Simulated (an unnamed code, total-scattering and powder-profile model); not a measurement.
# The PDF of CsAl3

Space group I4/mmm (no. 139), a = 5.3194 Å, c = 7.5260 Å.

```csv
site,atom,x,y,z
2a,Cs,0,0,0
2b,Al,1/2,1/2,0
4d,Al,1/2,0,1/4
```

A made-up structure: cell and coordinates come from a r2SCAN relaxation of a made-up starting structure.

Simulated PDF in the usual small-box form: Gaussian pair peaks weighted by bi bj/⟨b⟩² (atomic numbers for X-rays), the baseline −4πρ₀r, resolution damping and a Fourier cut at Qmax. Settings: X-ray weights (bi = Z), Uiso Cs 0.0083, Al 0.0131 Å², Qmax 27 Å⁻¹, Qdamp 0.03 Å⁻¹, Qbroad 0.017 Å⁻¹, δ₂ 1 Å², r up to 20.0 Å.

Predict G(r) up to 20 Å.

| maximum (Å) | G (Å⁻²) | heaviest pairs near it |
| --- | --- | --- |
| 3.26 | 4.0 | Cs–Al 3.258 Å, 8 per Cs on average; Al–Al 3.258 Å, 5.3 per Al on average |
| 3.76 | 1.8 | Cs–Al 3.762 Å, 6 per Cs on average; Al–Al 3.762 Å, 4 per Al on average |

Weights bi bj/⟨b⟩² an atom pair: Cs–Cs 5.48, Cs–Al 1.29, Al–Al 0.31.

Maxima of clear prominence from the shortest distance on, r in Å (G in Å⁻²): 3.26 (4.0), 3.76 (1.8), 5.32 (8.4), 6.25 (5.8), 7.52 (0.3), 8.30 (5.5), 9.21 (7.8), 9.77 (2.3), 10.64 (0.4), 11.18 (7.3), 11.90 (3.7), 12.40 (1.3), 13.47 (3.7), 14.09 (9.1), 15.47 (1.6), 15.98 (3.5), 17.17 (5.1), 17.68 (-0.7), 18.72 (2.2), 19.21 (8.8).

```text
 1.00  -0.47   1.20  -0.57   1.40  -0.66   1.60  -0.76
 1.80  -0.85   2.00  -0.94   2.20  -1.04   2.40  -1.13
 2.60  -1.22   2.80  -1.29   3.00  -0.35   3.20   3.55
 3.40   1.88   3.60   0.48   3.80   1.62   4.00  -0.98
 4.20  -1.93   4.40  -2.06   4.60  -2.15   4.80  -2.23
 5.00  -1.76   5.20   4.67   5.40   6.47   5.60  -1.48
 5.80  -2.57   6.00  -0.56   6.20   5.28   6.40   3.43
 6.60  -0.43   6.80  -2.72   7.00  -3.21   7.20  -3.12
 7.40  -1.00   7.60  -0.33   7.80  -2.97   8.00  -1.02
 8.20   4.48   8.40   4.49   8.60  -1.09   8.80  -3.69
 9.00  -0.82   9.20   7.72   9.40   0.58   9.60  -0.72
 9.80   2.13  10.00  -2.37  10.20  -4.44  10.40  -3.65
10.60   0.13  10.80  -1.49  11.00   2.15  11.20   7.21
11.40   0.62  11.60  -3.65  11.80   1.72  12.00   1.69
12.20  -1.36  12.40   1.35  12.60  -1.98  12.80  -4.56
13.00  -2.94  13.20  -2.18  13.40   2.90  13.60   1.22
13.80  -2.67  14.00   6.65  14.20   6.02  14.40   3.71
14.60  -0.47  14.80  -5.33  15.00  -4.67  15.20  -3.53
15.40   0.90  15.60  -0.20  15.80  -0.85  16.00   3.45
16.20   1.75  16.40   0.83  16.60  -3.38  16.80  -0.32
17.00   2.18  17.20   4.91  17.40  -1.31  17.60  -1.21
17.80  -1.28  18.00  -2.64  18.20  -4.84  18.40  -1.40
18.60   1.14  18.80   1.53  19.00   1.24  19.20   8.83
19.40   4.29  19.60  -0.76  19.80  -6.14  20.00  -4.03
```
(pairs of r in Å and G in Å⁻²)

The run (unnamed code, cell relaxation, r2SCAN, CsAl3, 4 atoms, k-mesh 7×7×7, cutoff 500 eV) took 27 s on 4 threads of Arm Neoverse V1, shared host.

[Logs are printed without paths, hosts, clocks, repeated set-up lines and the standing remarks that a program may print on its own settings, such as how far it seeks lower states.]

[A formula made up here can match a known compound.]
